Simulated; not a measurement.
**Electron–phonon scattering in TiCo (Pm-3m)**

Question: is the lattice of TiCo (Pm-3m) stable, and if so, what are its coupling constant and resistivity?

Calculated with an electronic-structure code; DFT PBE, scalar-relativistic, plane waves, PAW; PAW set soft_1.

### Step 1. Set-up

Symmetry: Pm-3m, No. 221, cubic system. The conventional cell has a = 2.986 Å, b = 2.986 Å, c = 2.986 Å, α = 90.00°, β = 90.00°, γ = 90.00°. Nearest to Ti lie 8 Co at 2.59 Å. Co has 8 Ti at 2.59 Å nearest. Farther neighbours are not listed.

### Step 2. Relaxing cell and atoms

The structure is brought to rest under this functional.

Input file input.yaml:

```yaml
crystal:
  lattice:
    - [2.98611099, 0.0, 0.0]
    - [0.0, 2.98611099, 0.0]
    - [0.0, 0.0, 2.98611099]
  atoms:
    - { symbol: Ti, position: [0.0, 0.0, 0.0] }
    - { symbol: Co, position: [0.5, 0.5, 0.5], spin: 0.6 }
kpoints:
  mp_grid: { grid: [10, 10, 10] }
hamiltonian:
  xc: pbe
  pseudopotentials: { kind: paw, paw: { folder: soft_1 } }
scf:
  occupations: { method: gaussian, width: 0.1 }
output:
  forces: true
  stress: true
  eigenvalues: true
  populations: true
magnetization:
  spin_polarized: true
relax:
  adjacent_minimum: "off"
  f_tol: 0.005
  max_steps: 80
  cell: { stress_tol: 0.05 }
```

The run is started by

```
dft run input.yaml --threads 4 --pin off --max-ram 20480MiB --backend cpu --events-out ev --progress --plain --runs-dir out
```

Numbers of over 12 decimals in the logs are rounded to 6 here.

What it wrote:

```text
Engine: dft, aarch64-unknown-linux-gnu
Pseudopotentials: kind: paw
Pseudopotential: Ti, paw, valence charge 12, recommended cutoff 420 eV (normal), soft_1/Ti.paw
Pseudopotential: Co, paw, valence charge 17, recommended cutoff 420 eV (normal), soft_1/Co.paw
Functional definition: PBE
  parameter kappa = 0.804
  parameter beta = 0.066725
  exchange = pbe_x(kappa = kappa, mu = beta*pi^2/3)
  correlation = pbe_c(beta = beta)
Crystal: 2 atoms, lattice volume = 26.627 Å³
Basis set: ecut = 420 eV, 485 PW (Γ), exchange–correlation on 40×40×40 points (8 copies of the dense FFT grid, shifted against one another)
Bands: 19, of which v1, the nominal top of the filled ones, is band 15 counted from 1 (14 counted from 0)
Symmetry: 48 space group operations
Space group: Pm-3m (ITA 221), of the structure as read, at distance tolerance 3.0e-5 Å
Magnetic group: BNS 221.92 (UNI 1594), of the structure as read, at distance tolerance 3.0e-5 Å
k-points: 56 of 1000
Non-local potential: Ti, projectors of the file, l = 0: 3, l = 1: 2, l = 2: 3, l = 3: 1
Non-local potential: Co, projectors of the file, l = 0: 3, l = 1: 2, l = 2: 3, l = 3: 1
PAW form: soft (Blöchl's): semilocal exchange-correlation on the pseudo side does not see the compensation charge
PAW one-centre angular grid: Ti, 590 points (default); XC on 64 Gauss nodes
PAW one-centre angular grid: Co, 590 points (default); XC on 64 Gauss nodes
Initial density: superposition of atomic densities (chi_scale 0.1, normalization cell)
Starting moments: Σ|m| = 0.6 μB on 1 of 2 sites
Initial wavefunctions: pseudopotential atomic-orbital guess
Functional: x = pbe(κ = 0.804, μ = 0.219515), c = pbe(β = 0.066725)
SCF iter   1: F=—  HF=-7626.274142 eV  |F-HF|=—  |Δ(HF+E_count)|=         —  Δρ=5.36e-2 (↑3.07e-2 ↓5.36e-2)  dr2=1.38e0  dr2_m=7.46e-2  M=0.705 μB ∫|m|=0.749 μB  β_m=0.30  ethr=3.10e-3  ⟨swp⟩=3.8  Hψ=8161  notcnv=0
Mixer restart at iter 1: flushing history
preconditioner: auto → none  [metal: Δε(μ)=0.023 eV  Ē_g=4.375 eV  σ=0.100 eV  W_gap=0.13  n_scr=6 (ndim 8)  ℏωp=25.9 eV  f_vac=0.000  D(μ)=2.24/eV (n_scr^D=26)  sad-step TF]
SCF iter   2: F=—  HF=-7625.810386 eV  |F-HF|=—  |Δ(HF+E_count)|=   4.64e-1  Δρ=3.47e-2 (↑3.47e-2 ↓2.75e-2)  dr2=9.49e-1  dr2_m=5.09e-2  M=0.708 μB ∫|m|=0.773 μB  β_m=0.39  ethr=3.10e-3  ⟨swp⟩=2.3  Hψ=3923  notcnv=0  defer=27
SCF iter   3: F=—  HF=-7626.413406 eV  |F-HF|=—  |Δ(HF+E_count)|=   6.03e-1  Δρ=3.07e-2 (↑1.19e-2 ↓3.07e-2)  dr2=3.14e-1  dr2_m=5.40e-2  M=0.788 μB ∫|m|=0.846 μB  β_m=0.35  ethr=3.10e-3  ⟨swp⟩=2.9  Hψ=3896  notcnv=0  defer=27
SCF iter   4: F=—  HF=-7626.361077 eV  |F-HF|=—  |Δ(HF+E_count)|=   5.23e-2  Δρ=2.26e-2 (↑2.26e-2 ↓8.09e-3)  dr2=1.29e-1  dr2_m=3.05e-2  M=0.786 μB ∫|m|=0.862 μB  β_m=0.68  ethr=1.08e-3  ⟨swp⟩=2.1  Hψ=3464  notcnv=0  defer=19
SCF iter   5: F=—  HF=-7626.622142 eV  |F-HF|=—  |Δ(HF+E_count)|=         —  Δρ=1.53e-2 (↑1.53e-2 ↓9.05e-3)  dr2=8.39e-3  dr2_m=3.49e-2  M=0.876 μB ∫|m|=1.027 μB  β_m=0.68  ethr=4.43e-4  ⟨swp⟩=2.2  Hψ=3371  notcnv=0  defer=19
Mixer restart at iter 5: flushing history
SCF iter   6: F=—  HF=-7626.647276 eV  |F-HF|=—  |Δ(HF+E_count)|=   2.51e-2  Δρ=1.57e-2 (↑1.79e-3 ↓1.57e-2)  dr2=6.00e-2  dr2_m=1.33e-2  M=0.889 μB ∫|m|=1.078 μB  β_m=0.68  ethr=2.89e-5  ⟨swp⟩=2.0  Hψ=5101  notcnv=0  defer=22
SCF iter   7: F=—  HF=-7626.664168 eV  |F-HF|=—  |Δ(HF+E_count)|=   1.69e-2  Δρ=2.48e-2 (↑2.10e-2 ↓2.48e-2)  dr2=4.83e-1  dr2_m=1.29e-3  M=0.830 μB ∫|m|=1.019 μB  β_m=0.16  ethr=2.89e-5  ⟨swp⟩=2.9  Hψ=4618  notcnv=0  defer=22  recentre
SCF iter   8: F=—  HF=-7626.636495 eV  |F-HF|=—  |Δ(HF+E_count)|=   2.77e-2  Δρ=6.68e-3 (↑4.25e-3 ↓6.68e-3)  dr2=1.48e-3  dr2_m=7.22e-3  M=0.880 μB ∫|m|=1.073 μB  β_m=0.18  ethr=2.89e-5  ⟨swp⟩=2.0  Hψ=5119  notcnv=0  defer=21
SCF iter   9: F=—  HF=-7626.636997 eV  |F-HF|=—  |Δ(HF+E_count)|=   5.02e-4  Δρ=2.79e-3 (↑2.44e-3 ↓2.79e-3)  dr2=1.83e-4  dr2_m=1.63e-3  M=0.877 μB ∫|m|=1.085 μB  β_m=0.34  ethr=5.11e-6  ⟨swp⟩=2.1  Hψ=2856  notcnv=0  defer=21
SCF iter  10: F=—  HF=-7626.637294 eV  |F-HF|=—  |Δ(HF+E_count)|=   2.96e-4  Δρ=1.28e-3 (↑1.20e-3 ↓1.28e-3)  dr2=1.40e-5  dr2_m=3.64e-4  M=0.875 μB ∫|m|=1.116 μB  β_m=0.34  ethr=6.32e-7  ⟨swp⟩=2.0  Hψ=3769  notcnv=0  defer=21
SCF iter  11: F=—  HF=-7626.637410 eV  |F-HF|=—  |Δ(HF+E_count)|=   1.17e-4  Δρ=3.12e-4 (↑2.82e-4 ↓3.12e-4)  dr2=1.44e-6  dr2_m=2.01e-5  M=0.875 μB ∫|m|=1.110 μB  β_m=0.67  ethr=4.82e-8  ⟨swp⟩=2.0  Hψ=3308  notcnv=0  defer=21
SCF iter  12: F=—  HF=-7626.637425 eV  |F-HF|=—  |Δ(HF+E_count)|=   1.47e-5  Δρ=1.43e-4 (↑1.43e-4 ↓1.21e-4)  dr2=1.62e-5  dr2_m=4.12e-7  M=0.874 μB ∫|m|=1.113 μB  β_m=0.84  ethr=4.98e-9  ⟨swp⟩=2.0  Hψ=3782  notcnv=0  defer=21
SCF iter  13: F=—  HF=-7626.637429 eV  |F-HF|=—  |Δ(HF+E_count)|=   4.01e-6  Δρ=7.17e-5 (↑2.70e-5 ↓7.17e-5)  dr2=2.42e-6  dr2_m=1.26e-7  M=0.874 μB ∫|m|=1.114 μB  β_m=0.92  ethr=4.98e-9  ⟨swp⟩=2.2  Hψ=3120  notcnv=0  defer=21
SCF iter  14: F=—  HF=-7626.637429 eV  |F-HF|=—  |Δ(HF+E_count)|=   3.07e-7  Δρ=1.89e-5 (↑2.07e-6 ↓1.89e-5)  dr2=8.84e-8  dr2_m=1.95e-8  M=0.874 μB ∫|m|=1.114 μB  β_m=0.96  ethr=4.98e-9  ⟨swp⟩=2.0  Hψ=2728  notcnv=0  defer=21
SCF iter  15: F=—  HF=-7626.637429 eV  |F-HF|=—  |Δ(HF+E_count)|=   7.99e-9  Δρ=4.43e-6 (↑1.28e-6 ↓4.43e-6)  dr2=6.47e-9  dr2_m=9.56e-10  M=0.874 μB ∫|m|=1.114 μB  β_m=0.98  ethr=3.05e-10  ⟨swp⟩=1.6  Hψ=2526  notcnv=0  defer=21
SCF iter  16: F=-7626.637429 eV  HF=-7626.637429 eV  |F-HF|=1.73e-9  |Δ(HF+E_count)|=  2.22e-10  Δρ=1.68e-6 (↑1.14e-6 ↓1.68e-6)  dr2=1.99e-9  dr2_m=2.49e-11  M=0.874 μB ∫|m|=1.114 μB  ethr=2.23e-11  ⟨swp⟩=2.5  Hψ=5620  notcnv=0
SCF 1 converged in 16 iterations: F = -7626.637429 eV  dr2 = 1.99e-9
  greatest PAW one-centre occupation: 1.000 electrons in one spin orbital (limit 2), on the Co atom at site 1 (counted from 0), in its partial waves of l = 1
relax step   1: F+E_penalty+E_count = -7626.63742949 eV  Δ(F+E_penalty+E_count) = +0.000e0 eV  max|allowed force component| = 1.893e-29 eV/Å  Δτ_max = 0.0000 Å  P = -0.133 GPa  Ω = 26.627 Å³  (16 SCF iters, dr2 threshold 1.00e-7 eV, accepted)
Crystal: 2 atoms, lattice volume = 26.606 Å³
Initial density: handed on by an earlier stage of this run
Starting moments: Σ|m| = 0.6 μB on 1 of 2 sites; this step starts from the density that it was given
Initial wavefunctions: those handed on with the density
iter 1 solved again at ethr=1.18e-8 eV; its pass at ethr=3.10e-3 eV (dr2=3.43e-6 eV) is discarded
SCF iter   1: F=—  HF=-7626.637452 eV  |F-HF|=—  |Δ(HF+E_count)|=         —  Δρ=1.03e-4 (↑1.03e-4 ↓3.64e-5)  dr2=3.38e-6  dr2_m=3.72e-7  M=0.873 μB ∫|m|=1.113 μB  β_m=0.65  ethr=1.18e-8  ⟨swp⟩=2.2  Hψ=10395  notcnv=0
preconditioner: auto → none  [metal: Δε(μ)=0.026 eV  Ē_g=4.072 eV  σ=0.100 eV  W_gap=0.15  n_scr=0 (ndim 8)  ℏωp=26.0 eV  f_vac=0.000  D(μ)=1.28/eV (n_scr^D=6)]
SCF iter   2: F=—  HF=-7626.637451 eV  |F-HF|=—  |Δ(HF+E_count)|=   6.69e-7  Δρ=1.17e-4 (↑1.10e-4 ↓1.17e-4)  dr2=9.36e-6  dr2_m=6.51e-9  M=0.873 μB ∫|m|=1.113 μB  β_m=0.30  ethr=1.16e-8  ⟨swp⟩=2.0  Hψ=3800  notcnv=0
SCF iter   3: F=—  HF=-7626.637451 eV  |F-HF|=—  |Δ(HF+E_count)|=   5.85e-7  Δρ=2.55e-5 (↑2.32e-5 ↓2.55e-5)  dr2=2.70e-8  dr2_m=1.30e-7  M=0.873 μB ∫|m|=1.113 μB  β_m=0.58  ethr=1.16e-8  ⟨swp⟩=2.0  Hψ=3690  notcnv=0
SCF iter   4: F=—  HF=-7626.637451 eV  |F-HF|=—  |Δ(HF+E_count)|=   5.78e-7  Δρ=2.94e-5 (↑1.23e-5 ↓2.94e-5)  dr2=2.31e-7  dr2_m=8.39e-8  M=0.873 μB ∫|m|=1.113 μB  β_m=0.58  ethr=9.32e-11  ⟨swp⟩=2.0  Hψ=3783  notcnv=0
SCF iter   5: F=—  HF=-7626.637452 eV  |F-HF|=—  |Δ(HF+E_count)|=   3.72e-7  Δρ=2.13e-5 (↑8.09e-6 ↓2.13e-5)  dr2=8.22e-8  dr2_m=3.77e-8  M=0.873 μB ∫|m|=1.113 μB  β_m=0.70  ethr=9.32e-11  ⟨swp⟩=2.2  Hψ=3622  notcnv=0
SCF iter   6: F=—  HF=-7626.637451 eV  |F-HF|=—  |Δ(HF+E_count)|=   1.89e-7  Δρ=1.21e-5 (↑1.21e-5 ↓9.65e-6)  dr2=9.18e-8  dr2_m=1.33e-9  M=0.873 μB ∫|m|=1.112 μB  β_m=0.85  ethr=9.32e-11  ⟨swp⟩=2.7  Hψ=4037  notcnv=0
SCF iter   7: F=—  HF=-7626.637451 eV  |F-HF|=—  |Δ(HF+E_count)|=   1.66e-7  Δρ=8.87e-6 (↑7.50e-6 ↓8.87e-6)  dr2=5.72e-8  dr2_m=1.55e-10  M=0.873 μB ∫|m|=1.112 μB  β_m=0.92  ethr=9.32e-11  ⟨swp⟩=2.0  Hψ=3272  notcnv=0
SCF iter   8: F=—  HF=-7626.637452 eV  |F-HF|=—  |Δ(HF+E_count)|=   5.87e-8  Δρ=2.61e-6 (↑1.52e-6 ↓2.61e-6)  dr2=3.82e-9  dr2_m=8.14e-11  M=0.873 μB ∫|m|=1.112 μB  β_m=0.96  ethr=9.32e-11  ⟨swp⟩=2.1  Hψ=3671  notcnv=0
SCF iter   9: F=-7626.637452 eV  HF=-7626.637452 eV  |F-HF|=2.89e-9  |Δ(HF+E_count)|=   4.43e-9  Δρ=2.44e-6 (↑1.16e-6 ↓2.44e-6)  dr2=3.22e-9  dr2_m=1.08e-10  M=0.873 μB ∫|m|=1.112 μB  ethr=1.32e-11  ⟨swp⟩=1.9  Hψ=6534  notcnv=0
SCF 2 converged in 9 iterations: F = -7626.637452 eV  dr2 = 3.22e-9
relax step   2: F+E_penalty+E_count = -7626.63745155 eV  Δ(F+E_penalty+E_count) = -2.206e-5 eV  max|allowed force component| = 1.545e-30 eV/Å  Δτ_max = 0.0000 Å  P = -0.005 GPa  Ω = 26.606 Å³  energy of the carried Pulay correction = +1.328e-5 eV  (9 SCF iters, dr2 threshold 4.41e-8 eV, accepted)
Initial wavefunctions: pseudopotential atomic-orbital guess (no wavefunctions were taken with the density)
iter 1 solved again at ethr=6.53e-10 eV; its pass at ethr=3.10e-3 eV (dr2=1.89e-7 eV) is discarded
SCF iter   1: F=—  HF=-7626.637432 eV  |F-HF|=—  |Δ(HF+E_count)|=         —  Δρ=3.47e-6 (↑1.55e-6 ↓3.47e-6)  dr2=5.08e-9  dr2_m=2.94e-10  M=0.873 μB ∫|m|=1.112 μB  β_m=0.65  ethr=6.53e-10  ⟨swp⟩=4.2  Hψ=16248  notcnv=0
preconditioner: auto → none  [metal: Δε(μ)=0.026 eV  Ē_g=4.072 eV  σ=0.100 eV  W_gap=0.14  n_scr=0 (ndim 8)  ℏωp=26.0 eV  f_vac=0.000  D(μ)=1.28/eV (n_scr^D=6)]
SCF iter   2: F=—  HF=-7626.637432 eV  |F-HF|=—  |Δ(HF+E_count)|=   1.02e-9  Δρ=3.77e-6 (↑3.77e-6 ↓2.31e-6)  dr2=9.00e-9  dr2_m=1.44e-10  M=0.873 μB ∫|m|=1.112 μB  β_m=0.30  ethr=1.75e-11  ⟨swp⟩=2.2  Hψ=3457  notcnv=0
SCF iter   3: F=—  HF=-7626.637432 eV  |F-HF|=—  |Δ(HF+E_count)|=  2.30e-10  Δρ=1.19e-6 (↑4.95e-7 ↓1.19e-6)  dr2=2.66e-10  dr2_m=7.09e-11  M=0.873 μB ∫|m|=1.112 μB  β_m=0.39  ethr=1.75e-11  ⟨swp⟩=2.2  Hψ=3065  notcnv=0
SCF iter   4: F=—  HF=-7626.637432 eV  |F-HF|=—  |Δ(HF+E_count)|=  1.53e-10  Δρ=3.15e-7 (↑3.15e-7 ↓2.58e-7)  dr2=6.84e-11  dr2_m=6.07e-13  M=0.873 μB ∫|m|=1.112 μB  β_m=0.36  ethr=1.00e-12  ⟨swp⟩=2.0  Hψ=2588  notcnv=0
SCF iter   5: F=—  HF=-7626.637432 eV  |F-HF|=—  |Δ(HF+E_count)|=  1.24e-10  Δρ=2.86e-7 (↑1.35e-7 ↓2.86e-7)  dr2=4.55e-11  dr2_m=1.98e-12  M=0.873 μB ∫|m|=1.112 μB  β_m=0.68  ethr=1.00e-12  ⟨swp⟩=1.2  Hψ=2160  notcnv=0
SCF iter   6: F=—  HF=-7626.637432 eV  |F-HF|=—  |Δ(HF+E_count)|=  2.00e-10  Δρ=3.67e-7 (↑6.90e-8 ↓3.67e-7)  dr2=3.10e-11  dr2_m=1.01e-11  M=0.873 μB ∫|m|=1.112 μB  β_m=0.84  ethr=1.00e-12  ⟨swp⟩=1.7  Hψ=2407  notcnv=0
SCF iter   7: F=—  HF=-7626.637432 eV  |F-HF|=—  |Δ(HF+E_count)|=  1.72e-10  Δρ=1.37e-7 (↑4.92e-8 ↓1.37e-7)  dr2=8.04e-12  dr2_m=6.22e-13  M=0.873 μB ∫|m|=1.112 μB  β_m=0.79  ethr=1.00e-12  ⟨swp⟩=2.0  Hψ=2804  notcnv=0
SCF iter   8: F=—  HF=-7626.637432 eV  |F-HF|=—  |Δ(HF+E_count)|=  1.82e-12  Δρ=2.52e-8 (↑2.47e-8 ↓2.52e-8)  dr2=3.11e-13  dr2_m=6.09e-14  M=0.873 μB ∫|m|=1.112 μB  β_m=0.89  ethr=1.00e-12  ⟨swp⟩=1.2  Hψ=2157  notcnv=0
SCF iter   9: F=-7626.637432 eV  HF=-7626.637432 eV  |F-HF|=9.09e-13  |Δ(HF+E_count)|=  2.73e-12  Δρ=7.02e-8 (↑2.42e-8 ↓7.02e-8)  dr2=2.22e-12  dr2_m=1.30e-13  M=0.873 μB ∫|m|=1.112 μB  ethr=1.00e-12  ⟨swp⟩=3.1  Hψ=7415  notcnv=0
SCF 3 converged in 9 iterations: F = -7626.637432 eV  dr2 = 2.22e-12
relax step   3: F+E_penalty+E_count = -7626.63743151 eV  Δ(F+E_penalty+E_count) = +2.004e-5 eV  max|allowed force component| = 1.545e-30 eV/Å  Δτ_max = 0.0000 Å  P = -0.005 GPa  Ω = 26.606 Å³  stress off target by 4.66e-3 GPa  SCF on the basis re-selected at this cell (its energy is not comparable with the rows above)  (9 SCF iters)
basis re-selected at this cell: Δ(F+E_penalty+E_count) = +2.004e-5 eV, ΔP = +0.001 GPa vs the last step (what re-selecting the basis moved, of the pressure what is left beyond the Pulay correction that the steps carried, after the strain that the cell walked since its last selection, with what the two solves' SCF thresholds leave and, on support functions, any second-order correction that the steps lacked; it is no m [...]
SCF converged after 9 iterations
Magnetization: 0.8732 μB (14.9366 up, 14.0634 down)
Absolute magnetization: 1.1148 μB (∫|ρ↑−ρ↓|, with the PAW one-centre terms)
Spin contamination: 0.0727 ħ² per cell (⟨S²⟩ above its minimum at these occupations)
Per-site moments (μB) at R_I (Å): [(-0.043192, 1.066472), (0.987107, 1.066472)]
Free energy (F): -7626.637432 eV
Harris-Foulkes:  -7626.637432 eV  (|F-HF|=9.09e-13)
Internal energy: -7626.631020 eV  (E = F + TS)
E sigma→0 (E₀):  -7626.634226 eV
Entropy (-TS):   -0.006411 eV (-3.206 meV/atom)
Fermi energy:    16.630887 eV
--- Per-component energies (eV) ---
  E_band       = -406.351534
  E_kinetic    = 573.932605
  E_local      = -3758.507510  (includes V_loc(G=0)·N_el)
  E_nonlocal   = 493.668603
  E_hartree    = 1638.755050
  E_xc         = -209.332521
  E_vxc        = -265.429035  (∫ρ·V_xc dr)
  E_paw        = -2613.138284  (= ΣΔE_a)
  E_vpaw       = -727.526114  (= ΣTr[D̂ρ^β])
  E_aug_tail   = -0.000099  (compensation charges beyond the density's cutoff)
  E_ewald      = -3752.008864
  E_smearing   = -0.006411  (= −TS)
  E_closure    = 0.000000  (closes the sum)
  Σ components = -7626.637432   (vs F -7626.637432, Δ=0.00e0)
--- Forces (eV/Å), atoms counted from 1 ---
  atom   1  Ti     0.00000000    -0.00000000     0.00000000
  atom   2  Co     0.00000000     0.00000000     0.00000000
  max |Σ_I F_I| component: 3.22e-30 eV/Å
--- Stress (GPa, compression-positive) ---
       -0.004664      -0.000000      -0.000000
       -0.000000      -0.004664      -0.000000
       -0.000000      -0.000000      -0.004664
  P = ⅓ Tr σ = -0.0047 GPa (-0.047 kbar)
--- Band table (eV; the first three rows and the last of 112) ---
  k-point 0 ↑: bands = [... 11 lower, 14.7150, 14.7150, 14.7150, 17.0930, 17.0930, 19.3012, 19.3012, 19.3012]
  k-point 1 ↑: bands = [... 11 lower, 14.7002, 14.7002, 14.7461, 17.0084, 17.1257, 19.0402, 19.0402, 19.2627]
  k-point 2 ↑: bands = [... 11 lower, 14.6650, 14.6650, 14.8302, 16.7689, 17.1580, 18.4575, 18.4575, 19.1591]
  k-point 55 ↓: bands = [... 11 lower, 14.4941, 14.4941, 14.4941, 16.6862, 16.6862, 19.7514, 19.7514, 23.7539]
--- Relaxed structure (2 steps of the walk, 2 accepted, 1 SCFs on fresh bases) ---
  F+E_penalty+E_count = -7626.63743151 eV   max|allowed force component| = 1.545e-30 eV/Å   (the final SCF, on the basis selected at the relaxed cell)
  cell:  # Å, volume = 26.6063 Å³
    - [2.985347, 0, 0.0]
    - [0, 2.985347, 0]
    - [0, 0, 2.985347]
  atoms:
    - { symbol: Ti, position: [0, 0, 0] }
    - { symbol: Co, position: [0.5, 0.5, 0.5] }
--- Löwdin populations: 2 sites ---
  site symbol       q [e]    m [muB]
     0     Ti     11.8628    -0.0644
     1     Co     16.7769     0.9785
  spilling = 0.012425 (of n_electrons = 29.000000)
```

It took 3.6 s on 4 threads of Arm Neoverse V2, shared host; peak memory 0.35 GiB.

Little changed from the start: no atom moved by 0.005 Å and no cell edge by 0.1 %.

Numbers from this step:

* magnetization: 0.8732 μB
* absolute magnetization: 1.115 μB
* site moments: -0.04319, 0.9871 μB
* pressure: -0.004664 GPa
* volume per atom: 13.30 Å³/atom
* metallic on mesh: yes
* gap on the k-mesh: 0 eV

The largest force is now zero by symmetry and the largest stress component 0.0047 GPa, small enough for phonons.

(Part 1 of 5 ends here.)

[Logs are printed without paths, hosts, clocks, repeated set-up lines and the standing remarks that a program may print on its own settings, such as how far it seeks lower states.]

[Hosts, paths, dates, database ids (printed as entryN), source tags and the programs' standing remarks are cut or masked in the printed files.]
